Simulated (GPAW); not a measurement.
Two runs on WS2 (2H monolayer).

The cell holds 3 atoms: 1 W and 2 S. Cell: a = 3.122 Å, b = 3.122 Å, c = 14.500 Å, α = 90.0°, β = 90.0°, γ = 120.0°. Vacuum lies along c.

```xyz
3
Lattice="3.1224 0.0000 0.0000 -1.5612 2.7041 0.0000 0.0000 0.0000 14.5000" Properties=species:S:1:pos:R:3
W     0.0000    1.8027    7.2500
S     1.5612    0.9014    8.8094
S     1.5612    0.9014    5.6906
```

The structure was relaxed with LDA. The runs that relaxed it are not among those shown. Spin-orbit coupling is left out unless a run names it.

The first (GPAW, one-shot HSE06 on LDA, PAW, 9×9×1 mesh, static) moved the gap on the mesh from 2.00 eV to 2.59 eV.

**Question.** What gap does the second give (GPAW, one-shot PBE0 on LDA, PAW, 9×9×1 mesh, static)?

3.21 eV, that is +0.62 eV from the first. A hybrid holds a fixed share of exchange, and no screening is computed.

Wall times in the study that this comes from, which may hold more runs than are used here (GPAW, WS2, 3 atoms, cutoff 450 eV), all on 4 MPI ranks of Arm Neoverse V1, shared host:

| run | level | k-mesh | wall time |
| --- | --- | --- | --- |
| SCF | LDA | 12×12×1 | 8.2 s |
| hybrid levels | HSE06 on LDA | 9×9×1 | 4.9 s |
| hybrid levels | PBE0 on LDA | 9×9×1 | 4.9 s |

Each time is that of one step. Some steps read the files of earlier runs, which need not all be listed here.

[Paths, hosts, dates, memory and timing lines, banners, echoed tables and standing remarks are left out of the program output.]

[Logs are printed without paths, hosts, clocks, repeated set-up lines and the standing remarks that a program may print on its own settings, such as how far it seeks lower states.]

[Runs of the session that timed out or met a known fault of the program may be left out.]

[Hosts, paths, dates, database ids (printed as entryN), source tags and the programs' standing remarks are cut or masked in the printed files.]
